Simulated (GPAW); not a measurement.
Records of electronic-structure calculations. Some values are withheld and marked by numbers in brackets.

## Nb2CCl2 MXene monolayer in an electric field

The cell holds 5 atoms: 2 Cl, 2 Nb and 1 C. Its edges and angles: a = 3.323 Å, b = 3.323 Å, c = 23.739 Å, α = 90.0°, β = 90.0°, γ = 120.0°. Vacuum lies along c.

```xyz
5
Lattice="3.3226 0.0000 0.0000 -1.6613 2.8775 0.0000 0.0000 0.0000 23.7391" Properties=species:S:1:pos:R:3
Cl    0.0000    1.9183    9.0000
Nb    1.6613    0.9592   10.7949
C     0.0000    0.0000   11.8696
Nb    0.0000    1.9183   12.9442
Cl    1.6613    0.9592   14.7391
```

```
method                                         : GPAW, PAW setups; slab in vacuum (and 2 further levels or steps)
program                                        : GPAW 26.7.0
settings of one run                            : mode pw, cutoff 500 eV, PBE, k mesh (12, 12), fermi-dirac smearing, smearing width 0.05 eV, nbands 160, dipole on, probe 6.8 Å, vac 9 Å
cost                                           : 10 runs, 71 min in all on 1 thread of Arm Neoverse V1, shared host (the runs of this entry)
notes                                          : The layer’s cell and atoms come from the relaxation; spin-orbit coupling and temperature are left out.
work function, upper and lower face            : 4.142 and 4.155 eV
dipole along the normal                        : 6.8e-4 e Å
induced dipole per field                       : [1]
out-of-plane polarisability per area, α/(ε0 A) : 7.20 Å
```

Q: Give the missing entries.

[1] induced dipole per field (Nb2CCl2 MXene monolayer): 0.380 e Å per V/Å. The field induces 0.380 e Å per V/Å, a polarisable thickness α/(ε0 A) of 7.20 Å beside 5.74 Å between the outermost nuclei. A perfect conductor would give the distance between its two image planes; a dielectric of thickness t gives t(1 - 1/ε).

[Logs are printed without paths, hosts, clocks, repeated set-up lines and the standing remarks that a program may print on its own settings, such as how far it seeks lower states.]

[Hosts, paths, dates, database ids (printed as entryN), source tags and the programs' standing remarks are cut or masked in the printed files.]
